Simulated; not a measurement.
# 5-layer 1T-TiS2 (AA) in a perpendicular field, part 2 of 3

Wanted: the out-of-plane response of the 5-layer 1T-TiS2 (AA). A positive field points along +c.

Plane-wave DFT, PBE-D3(BJ), built-in PAW.

So far. Step 2 (Relaxing the slab): The lattice constant a goes from 3.410 to 3.360 Å.

## Step 3: Single point, field 0, start network

A sawtooth potential applies the field, turning back in the middle of the vacuum. With the dipole correction the typed value is the field outside the slab. The induced dipole is small, so the SCF threshold is tight.

The cell differs from the one that the last finished run ended in (c 86.169 → 43.074 Å).

Contents of input.yaml:

```yaml
crystal:
  lattice:
    - [3.3603793368, 0.0, 0.0]
    - [-1.6801896684, 2.910173872, 0.0]
    - [0.0, 0.0, 43.0740789172]
  atoms:
    - { symbol: S, position: [0.6666666667, 0.3333333333, 0.2089423669] }
    - { symbol: Ti, position: [0.0, 0.0, 0.2423414886] }
    - { symbol: S, position: [0.3333333333, 0.6666666667, 0.2754610375] }
    - { symbol: S, position: [0.6666666667, 0.3333333333, 0.3381433013] }
    - { symbol: Ti, position: [0.0, 0.0, 0.3713275808] }
    - { symbol: S, position: [0.3333333333, 0.6666666667, 0.4044978067] }
    - { symbol: S, position: [0.6666666667, 0.3333333333, 0.4668258244] }
    - { symbol: Ti, position: [0.0, 0.0, 0.5] }
    - { symbol: S, position: [0.3333333333, 0.6666666667, 0.5331741756] }
    - { symbol: S, position: [0.6666666667, 0.3333333333, 0.5955021933] }
    - { symbol: Ti, position: [0.0, 0.0, 0.6286724192] }
    - { symbol: S, position: [0.3333333333, 0.6666666667, 0.6618566987] }
    - { symbol: S, position: [0.6666666667, 0.3333333333, 0.7245389625] }
    - { symbol: Ti, position: [0.0, 0.0, 0.7576585114] }
    - { symbol: S, position: [0.3333333333, 0.6666666667, 0.7910576331] }
kpoints:
  mp_grid: { grid: [18, 18, 1] }
  band_path:
    path: [[0, 0, 0], [0.5, 0, 0], [0.33333333, 0.33333333, 0], [0, 0, 0]]
    npoints: 16
hamiltonian:
  xc: pbe
  dispersion: d3bj
scf:
  occupations: { method: fermi_dirac, width: 0.02585 }
  convergence: { dr2_threshold: 1.0e-10 }
efield:
  axis: 3
  dipole_correction: true
  ramp_position: 0.97
  ramp_width: 0.06
  amplitude: 0
output:
  dos: { projected: true, e_range: [-6, 5] }
  bader: true
  write_potential: true
  write_density: true
  volumetric_format: npy
  elf: true
```

Run with:

```sh
> dft run input.yaml --threads 4 --pin off --max-ram 12288MiB --backend cpu --events-out ev --progress --plain --runs-dir out
```

Numbers of over 12 decimals in the logs are rounded to 6 here.

Output:

```text
[...]
Crystal: 15 atoms, lattice volume = 421.234 Å³
Basis set: ecut = 420 eV, 8315 PW (Γ)
Bands: 75, of which v1, the nominal top of the filled ones, is band 60 counted from 1 (59 counted from 0)
Symmetry: 6 space group operations
k-points: 37 of 324 (time reversal used)
[...]
SCF iter   1: F=—  HF=-21543.863710 eV  |F-HF|=—  |Δ(HF+E_count)|=         —  Δρ=3.30e-3  dr2=1.16e-1  ethr=1.77e-3  p=0.000 e·Å  D=9.00e-14 V/Å  ΔV_dip=-0.00 eV  dr2_dipole=5.89e-8  V_vac-E_F(+/−)=5.77/5.77 eV  ⟨swp⟩=6.9  Hψ=11387  notcnv=0  defer=3
efield: sawtooth ramp at fractional position 0.9700 (set: `efield.ramp_position`, or a place that a band, a saddle search or an elastic batch's reference lends), width 0.0600; the density the first Hamiltonian is built on has a dipole p = 0.000 e·Å; the dipole correction subtracts the counter field D = 9.00e-14 V/Å, which shifts the + side's vacuum level by -0.00 eV against the − side's; the planar-averaged density in the ramp window peaks in size at 3.6e-5 e/Å³
[...]
SCF iter   2: F=—  HF=-21543.989969 eV  |F-HF|=—  |Δ(HF+E_count)|=   1.26e-1  Δρ=1.10e-2  dr2=1.26e0  ethr=9.70e-5  p=-0.000 e·Å  D=-5.80e-5 V/Å  ΔV_dip=0.00 eV  dr2_dipole=1.75e-5  V_vac-E_F(+/−)=6.20/6.20 eV  ⟨swp⟩=3.6  Hψ=6824  notcnv=0  defer=224
[...]
SCF iter  13: F=-21543.858246 eV  HF=-21543.858246 eV  |F-HF|=3.64e-12  |Δ(HF+E_count)|=  2.69e-10  Δρ=4.01e-8  dr2=1.41e-11  ethr=1.00e-12  p=0.000 e·Å  D=3.75e-9 V/Å  ΔV_dip=-0.00 eV  dr2_dipole=2.92e-15  V_vac-E_F(+/−)=5.83/5.83 eV  ⟨swp⟩=2.0  Hψ=5135  notcnv=0
SCF 1 converged in 13 iterations: F = -21543.858246 eV  dr2 = 1.41e-11
[...]
NSCF: frozen V_eff on 49 k-points
efield: sawtooth ramp at fractional position 0.9700 (kept from the solve that this one continues, or follows in the run), width 0.0600; the density the first Hamiltonian is built on has a dipole p = 0.000 e·Å; the dipole correction subtracts the counter field D = 3.75e-9 V/Å, which shifts the + side's vacuum level by -0.00 eV against the − side's; the planar-averaged density in the ramp window peaks in size at 2.1e-6 e/Å³
[...]
SCF converged after 13 iterations
Free energy (F): -21543.858246 eV
[...]
Internal energy: -21543.854268 eV  (E = F + TS)
E sigma→0 (E₀):  -21543.856257 eV
Entropy (-TS):   -0.003978 eV (-0.265 meV/atom)
Fermi energy:    3.426711 eV
Dipole field:    D = -0.000000 V/Å  (p = -0.000000 e·Å, saw-weighted, corrected)
Work function:   Φ+ = 5.8338 eV   Φ− = 5.8338 eV
Levels:          The Fermi level and band energies are counted from a zero that moves with the ramp; work functions are not
[...]
--- Band table (eV; the first three rows and the last of 37) ---
  k-point 0: bands = [... 56 lower, 3.6003, 3.6003, 3.6285, 3.6285, 3.9797, 3.9797, 3.9835, 3.9835, ... 11 higher]
  k-point 1: bands = [... 56 lower, 3.3093, 3.3527, 3.3621, 3.3916, 4.1016, 4.1111, 4.1265, 4.1303, ... 11 higher]
  k-point 2: bands = [... 56 lower, 2.9588, 3.0147, 3.0481, 3.3311, 4.1198, 4.1465, 4.1579, 4.1591, ... 11 higher]
  k-point 36: bands = [... 56 lower, 1.1203, 1.1203, 1.2028, 1.2028, 4.7463, 4.7493, 4.7578, 4.7599, ... 11 higher]
--- Bader charges: 15 sites ---
  site symbol  charge [e]  shift [e]
     0      S     -0.8688     0.0005
     1     Ti      1.7346     0.0009
     2      S     -0.8645     0.0005
     3      S     -0.8647     0.0005
     4     Ti      1.7272     0.0009
     5      S     -0.8633     0.0005
     6      S     -0.8638     0.0005
     7     Ti      1.7268     0.0009
     8      S     -0.8638     0.0005
     9      S     -0.8633     0.0005
    10     Ti      1.7271     0.0009
    11      S     -0.8647     0.0005
    12      S     -0.8645     0.0005
    13     Ti      1.7346     0.0009
    14      S     -0.8688     0.0005
  estimated error of the sums over rays = 6.0e-4 e
```

Wall time 66 s (4 threads of AMD EPYC 9R14 (Zen 4), shared host); peak memory 2 GiB; 4.3 min of CPU time.

The column dr2 measures how far the density is from self-consistency, as an energy; F and HF (Harris–Foulkes) agree once it is small.

This step gave:

- energy at zero smearing: -21543.8563 eV
- work function, upper face: 5.834 eV
- dipole along the normal: -1.08e-7 e·Å

Running mean over a fixed 2.5 Å (it still follows the layers) of the planar mean; the ramp of the sawtooth is left out. Electron's electrostatic potential energy less the Fermi level against z:

```
z (Å)  electron's electrostatic potential energy less the Fermi level (eV)
    4                                                                 5.83
    5                                                                 5.83
    6                                                                 5.81
    7                                                                 5.26
    8                                                                 1.19
    9                                                                -3.77
   10                                                                -7.32
   11                                                                -7.30
   12                                                                -3.27
   13                                                               -0.198
   14                                                                -1.37
   15                                                                -6.19
   16                                                                -7.46
   17                                                                -6.15
   18                                                                -1.35
   19                                                               -0.266
   20                                                                -3.38
   21                                                                -7.32
   22                                                                -7.37
   23                                                                -3.77
   24                                                               -0.343
   25                                                                -1.11
   26                                                                -5.81
   27                                                                -7.46
   28                                                                -6.50
   29                                                                -1.63
   30                                                               -0.162
   31                                                                -2.90
   32                                                                -7.24
   33                                                                -7.35
   34                                                                -4.19
   35                                                                0.821
   36                                                                 5.10
   37                                                                 5.80
   38                                                                 5.83
   39                                                                 5.83
```

The density of states has structure finer than the step of the table below, so its rows give means over 0.2 eV, whole bins alone (the curve runs from -6 to 1.28 eV). Peaks (eV: height): -4.57: 20.2, -4.43: 25.0, -4.26: 19.9, -2.91: 28.5, -2.66: 43.1, -2.36: 18.1, 0.73: 21.3.

Table of density of states by energy, zero at the Fermi level; means over each step:

```
energy (eV)  density of states (states/eV a cell)
       -5.8                                     0
       -5.6                                0.0317
       -5.4                                  2.78
       -5.2                                  5.98
       -5.0                                  6.92
       -4.8                                  10.1
       -4.6                                  16.8
       -4.4                                  12.7
       -4.2                                  11.0
       -4.0                                  11.1
       -3.8                                  9.65
       -3.6                                  7.86
       -3.4                                  10.6
       -3.2                                  10.5
       -3.0                                  17.1
       -2.8                                  29.9
       -2.6                                  28.2
       -2.4                                  12.6
       -2.2                                  13.7
       -2.0                                  11.1
       -1.8                                  12.6
       -1.6                                  13.2
       -1.4                                  13.6
       -1.2                                  11.4
       -1.0                                  6.35
       -0.8                                  4.96
       -0.6                                  3.76
       -0.4                                  2.62
       -0.2                                  1.90
        0.0                                  1.76
        0.2                                  4.21
        0.4                                  7.33
        0.6                                  11.1
        0.8                                  16.1
        1.0                                  8.21
```

Projected DOS per atom over height of the atomic layer and energy from the Fermi level. Layers: S Ti S S Ti S S Ti S S Ti S S Ti S from below.

Ten even steps from '_' (0.00 states/eV) to '@' (2.32 states/eV), each cell a mean:
```
__++____++____++____++____++__
..@@....@@....@@....@@....@@..
__++____++____++____++____++__
__::____..____..____..____::__
______________________________
..__....__..______..__....__..
::__::..__....__....__..::__::
==..==--..----..----..--==..==
++..====..====..====..====..++
==..==--..--==..==--..--==..==
==::--==::====::====::==--::==
++****++++++++++++++++++****++
##**##########**##########**##
--::----::----::----::----::--
--..::--..::::..::::..--::..--
++::--::..::::..::::..::--::++
++::--::..----..----..::--::++
::::++**::**++::++**::**++::::
....----::----::----::----....
....::::..::......::..::::....
______________________________
______________________________
```
Columns: height of the atomic layer (Å) from 9 to 34.1 (not evenly spaced); rows upwards: energy from the Fermi level (eV) from -5.96 to 1.24.

Electronic bands along the path, in eV, zero at the Fermi level:

```
  point  band 57  band 58  band 59  band 60  band 61  band 62  band 63  band 64
      Γ     0.17     0.17     0.20     0.20     0.55     0.55     0.56     0.56
halfway    -1.07    -1.02    -0.81    -0.59     0.36     0.41     0.47     0.51
      M    -1.31    -1.25    -1.21    -1.15    -0.06     0.03     0.12     0.18
halfway    -2.15    -1.98    -1.80    -1.65     0.66     0.74     0.84     0.93
      K    -2.31    -2.31    -2.22    -2.22     1.32     1.32     1.33     1.33
halfway    -1.22    -1.09    -0.99    -0.93     0.77     0.80     0.86     0.91
      Γ     0.17     0.17     0.20     0.20     0.55     0.55     0.56     0.56
```

Valence density in the ca plane at fractional y = 0.000, with atoms of Ti within 0.2 Å of it. It is the smooth field of the valence electrons, not physical close to the nuclei.

Ten steps, logarithmic in the rise over the least value, from '0' (0.00 × 1e0 e/Å³) to '9' (9.58 × 1e0 e/Å³), each cell a mean:
```
00000000000000000001125899621100001123799732
00000000000000000011223676422110001223576532
00000000000000000012333333333211112233333333
00000000000000000123333222333321112333222233
00000000000000000123333222333321123333222233
00000000000000000112333222333321112333222233
00000000000000000012223454332211011223355332
00000000000000000001124788522110001123688632
00000000000000000001125999721100000114899841
```
Columns run along c (16.0 Å, from fractional 0.04 to 0.41 of the cell), rows up along a (3.4 Å). Atoms in or near the plane, at fractional coordinates: Ti at (0.24, 0.00), Ti at (0.37, 0.00).

Electrostatic potential energy in the ca plane at fractional y = 0.000, with atoms of Ti within 0.2 Å of it. With pseudopotentials it is smooth inside the atoms' cores, unlike the true potential.

Values in eV, 5 rows by 16 columns, each cell a mean:
```
  9   9   9   9   9   9   9   4 -23 -21   5   8   8  -5 -30  -7
  9   9   9   9   9   9   8   3  -2  -1   3   8   6   2  -4   1
  9   9   9   9   9   9   7   1   4   3   1   7   4   1   4   2
  9   9   9   9   9   9   8   4  -7  -6   4   8   6   1 -12   0
  9   9   9   9   9   9   9   4 -27 -25   5   8   8  -7 -33 -10
```
Columns run along c (16.0 Å, from fractional 0.04 to 0.41 of the cell; values clipped at the 3rd and 97th percentile), rows up along a (3.4 Å). Atoms in or near the plane, at fractional coordinates: Ti at (0.24, 0.00), Ti at (0.37, 0.00).

ELF in the ca plane at fractional y = 0.000, with atoms of Ti within 0.2 Å of it. It is the smooth field of the valence electrons, not physical close to the nuclei.

Values, 5 rows by 16 columns, each cell a mean:
```
0.00 0.00 0.00 0.00 0.00 0.01 0.08 0.20 0.40 0.38 0.20 0.04 0.13 0.23 0.49 0.25
0.00 0.00 0.00 0.00 0.00 0.05 0.42 0.69 0.30 0.32 0.68 0.20 0.50 0.58 0.19 0.54
0.00 0.00 0.00 0.00 0.00 0.11 0.60 0.79 0.45 0.49 0.78 0.28 0.62 0.74 0.29 0.71
0.00 0.00 0.00 0.00 0.00 0.03 0.30 0.56 0.28 0.29 0.56 0.15 0.39 0.45 0.26 0.42
0.00 0.00 0.00 0.00 0.00 0.00 0.04 0.11 0.38 0.37 0.11 0.03 0.08 0.20 0.42 0.24
```
Columns run along c (16.0 Å, from fractional 0.04 to 0.41 of the cell), rows up along a (3.4 Å). Atoms in or near the plane, at fractional coordinates: Ti at (0.24, 0.00), Ti at (0.37, 0.00).

The work function of the upper face is 5.83 eV.

## Step 4: Single point, field 0.03 V/Å

input.yaml: that of step 3 with these lines changed.

```diff
@@ -37,6 +37,4 @@
   ramp_width: 0.06
-  amplitude: 0
+  amplitude: 0.03
 output:
-  dos: { projected: true, e_range: [-6, 5] }
-  bader: true
   write_potential: true
@@ -44,2 +42 @@
   volumetric_format: npy
-  elf: true
```

Output:

```text
[...]
Crystal: 15 atoms, lattice volume = 421.234 Å³
Basis set: ecut = 420 eV, 8315 PW (Γ)
Bands: 75, of which v1, the nominal top of the filled ones, is band 60 counted from 1 (59 counted from 0)
Symmetry: 6 space group operations
k-points: 37 of 324 (time reversal used)
[...]
k-point 0: bands = [... 56 lower, 3.6002, 3.6002, 3.6288, 3.6288, 3.9789, 3.9789, 3.9834, 3.9834, ... 11 higher]
  k-point 1: bands = [... 56 lower, 3.3091, 3.3527, 3.3621, 3.3917, 4.1014, 4.1108, 4.1252, 4.1312, ... 11 higher]
  k-point 2: bands = [... 56 lower, 2.9587, 3.0147, 3.0482, 3.3311, 4.1195, 4.1461, 4.1569, 4.1602, ... 11 higher]
  k-point 36: bands = [... 56 lower, 1.1186, 1.1219, 1.2019, 1.2038, 4.7457, 4.7491, 4.7558, 4.7619, ... 11 higher]
[key lines of the parts left out:]
SCF converged after 17 iterations
Free energy (F): -21543.858897 eV
Fermi energy:    3.426678 eV
Dipole field:    D = 0.018639 V/Å  (p = 0.043390 e·Å, saw-weighted, corrected)
```

Elapsed: 44 s, on 4 threads; peak memory 1.9 GiB.

The dipole is 0.0434 e·Å.

## Step 5: Single point, field -0.03 V/Å

input.yaml: that of step 4 with these lines changed.

```diff
@@ -37,3 +37,3 @@
   ramp_width: 0.06
-  amplitude: 0.03
+  amplitude: -0.03
 output:
```

Output:

```text
[...]
Crystal: 15 atoms, lattice volume = 421.234 Å³
Basis set: ecut = 420 eV, 8315 PW (Γ)
Bands: 75, of which v1, the nominal top of the filled ones, is band 60 counted from 1 (59 counted from 0)
Symmetry: 6 space group operations
k-points: 37 of 324 (time reversal used)
[...]
k-point 0: bands = [... 56 lower, 3.6002, 3.6002, 3.6288, 3.6288, 3.9789, 3.9789, 3.9834, 3.9834, ... 11 higher]
  k-point 1: bands = [... 56 lower, 3.3091, 3.3527, 3.3621, 3.3917, 4.1014, 4.1108, 4.1252, 4.1312, ... 11 higher]
  k-point 2: bands = [... 56 lower, 2.9587, 3.0147, 3.0482, 3.3311, 4.1195, 4.1461, 4.1569, 4.1602, ... 11 higher]
  k-point 36: bands = [... 56 lower, 1.1186, 1.1219, 1.2019, 1.2038, 4.7457, 4.7491, 4.7558, 4.7619, ... 11 higher]
[key lines of the parts left out:]
SCF converged after 16 iterations
Free energy (F): -21543.858897 eV
Fermi energy:    3.426678 eV
Dipole field:    D = -0.018638 V/Å  (p = -0.043387 e·Å, saw-weighted, corrected)
```

The job ended after 42 s (4 threads; peak memory 1.9 GiB).

The dipole is -0.0434 e·Å.

## Step 6: Single point, field 0.15 V/Å

input.yaml: that of step 5 with these lines changed.

```diff
@@ -37,3 +37,3 @@
   ramp_width: 0.06
-  amplitude: -0.03
+  amplitude: 0.15
 output:
```

Output:

```text
[...]
Crystal: 15 atoms, lattice volume = 421.234 Å³
Basis set: ecut = 420 eV, 8315 PW (Γ)
Bands: 75, of which v1, the nominal top of the filled ones, is band 60 counted from 1 (59 counted from 0)
Symmetry: 6 space group operations
k-points: 37 of 324 (time reversal used)
[...]
k-point 0: bands = [... 56 lower, 3.5983, 3.5983, 3.6338, 3.6338, 3.9666, 3.9666, 3.9821, 3.9821, ... 11 higher]
  k-point 1: bands = [... 56 lower, 3.3062, 3.3523, 3.3616, 3.3957, 4.0953, 4.1066, 4.1190, 4.1316, ... 11 higher]
  k-point 2: bands = [... 56 lower, 2.9560, 3.0148, 3.0513, 3.3307, 4.1138, 4.1402, 4.1538, 4.1622, ... 11 higher]
  k-point 36: bands = [... 56 lower, 1.1128, 1.1287, 1.1990, 1.2085, 4.7343, 4.7475, 4.7516, 4.7625, ... 11 higher]
[key lines of the parts left out:]
SCF converged after 17 iterations
Free energy (F): -21543.874520 eV
Fermi energy:    3.425954 eV
Dipole field:    D = 0.093228 V/Å  (p = 0.217025 e·Å, saw-weighted, corrected)
```

It took 44 s on 4 threads; peak memory 1.9 GiB; 2.9 min of CPU time.

The dipole is 0.217 e·Å.

## Step 7: Atoms held, field 0.25 V/Å

input.yaml: that of step 6 with these lines changed.

```diff
@@ -37,3 +37,3 @@
   ramp_width: 0.06
-  amplitude: 0.15
+  amplitude: 0.25
 output:
```

Output:

```text
[...]
Crystal: 15 atoms, lattice volume = 421.234 Å³
Basis set: ecut = 420 eV, 8315 PW (Γ)
Bands: 75, of which v1, the nominal top of the filled ones, is band 60 counted from 1 (59 counted from 0)
Symmetry: 6 space group operations
k-points: 37 of 324 (time reversal used)
[...]
k-point 0: bands = [... 56 lower, 3.5958, 3.5958, 3.6410, 3.6410, 3.9541, 3.9541, 3.9803, 3.9803, ... 11 higher]
  k-point 1: bands = [... 56 lower, 3.3018, 3.3517, 3.3604, 3.4018, 4.0848, 4.1037, 4.1167, 4.1303, ... 11 higher]
  k-point 2: bands = [... 56 lower, 2.9520, 3.0143, 3.0562, 3.3300, 4.1050, 4.1357, 4.1521, 4.1612, ... 11 higher]
  k-point 36: bands = [... 56 lower, 1.1089, 1.1336, 1.1971, 1.2138, 4.7220, 4.7456, 4.7504, 4.7611, ... 11 higher]
[key lines of the parts left out:]
SCF converged after 17 iterations
Free energy (F): -21543.903462 eV
Fermi energy:    3.424792 eV
Dipole field:    D = 0.155438 V/Å  (p = 0.361843 e·Å, saw-weighted, corrected)
```

The job ended after 44 s (4 threads; peak memory 1.9 GiB).

The dipole is 0.362 e·Å.

[end of part 2 of 3]

[Logs are printed without paths, hosts, clocks, repeated set-up lines and the standing remarks that a program may print on its own settings, such as how far it seeks lower states.]

[Hosts, paths, dates, database ids (printed as entryN), source tags and the programs' standing remarks are cut or masked in the printed files.]

[Maps of the electrostatic potential energy from the program leave out the sawtooth potential of an applied field or a dipole correction, so their vacuum need not be flat; planar profiles and work functions include it.]

[The density of states shown here was stored with 400 of the rows of the run's finer table, so its peaks can read low, often by over a quarter, or be missed, and its means over a window can be off by a tenth or more.]
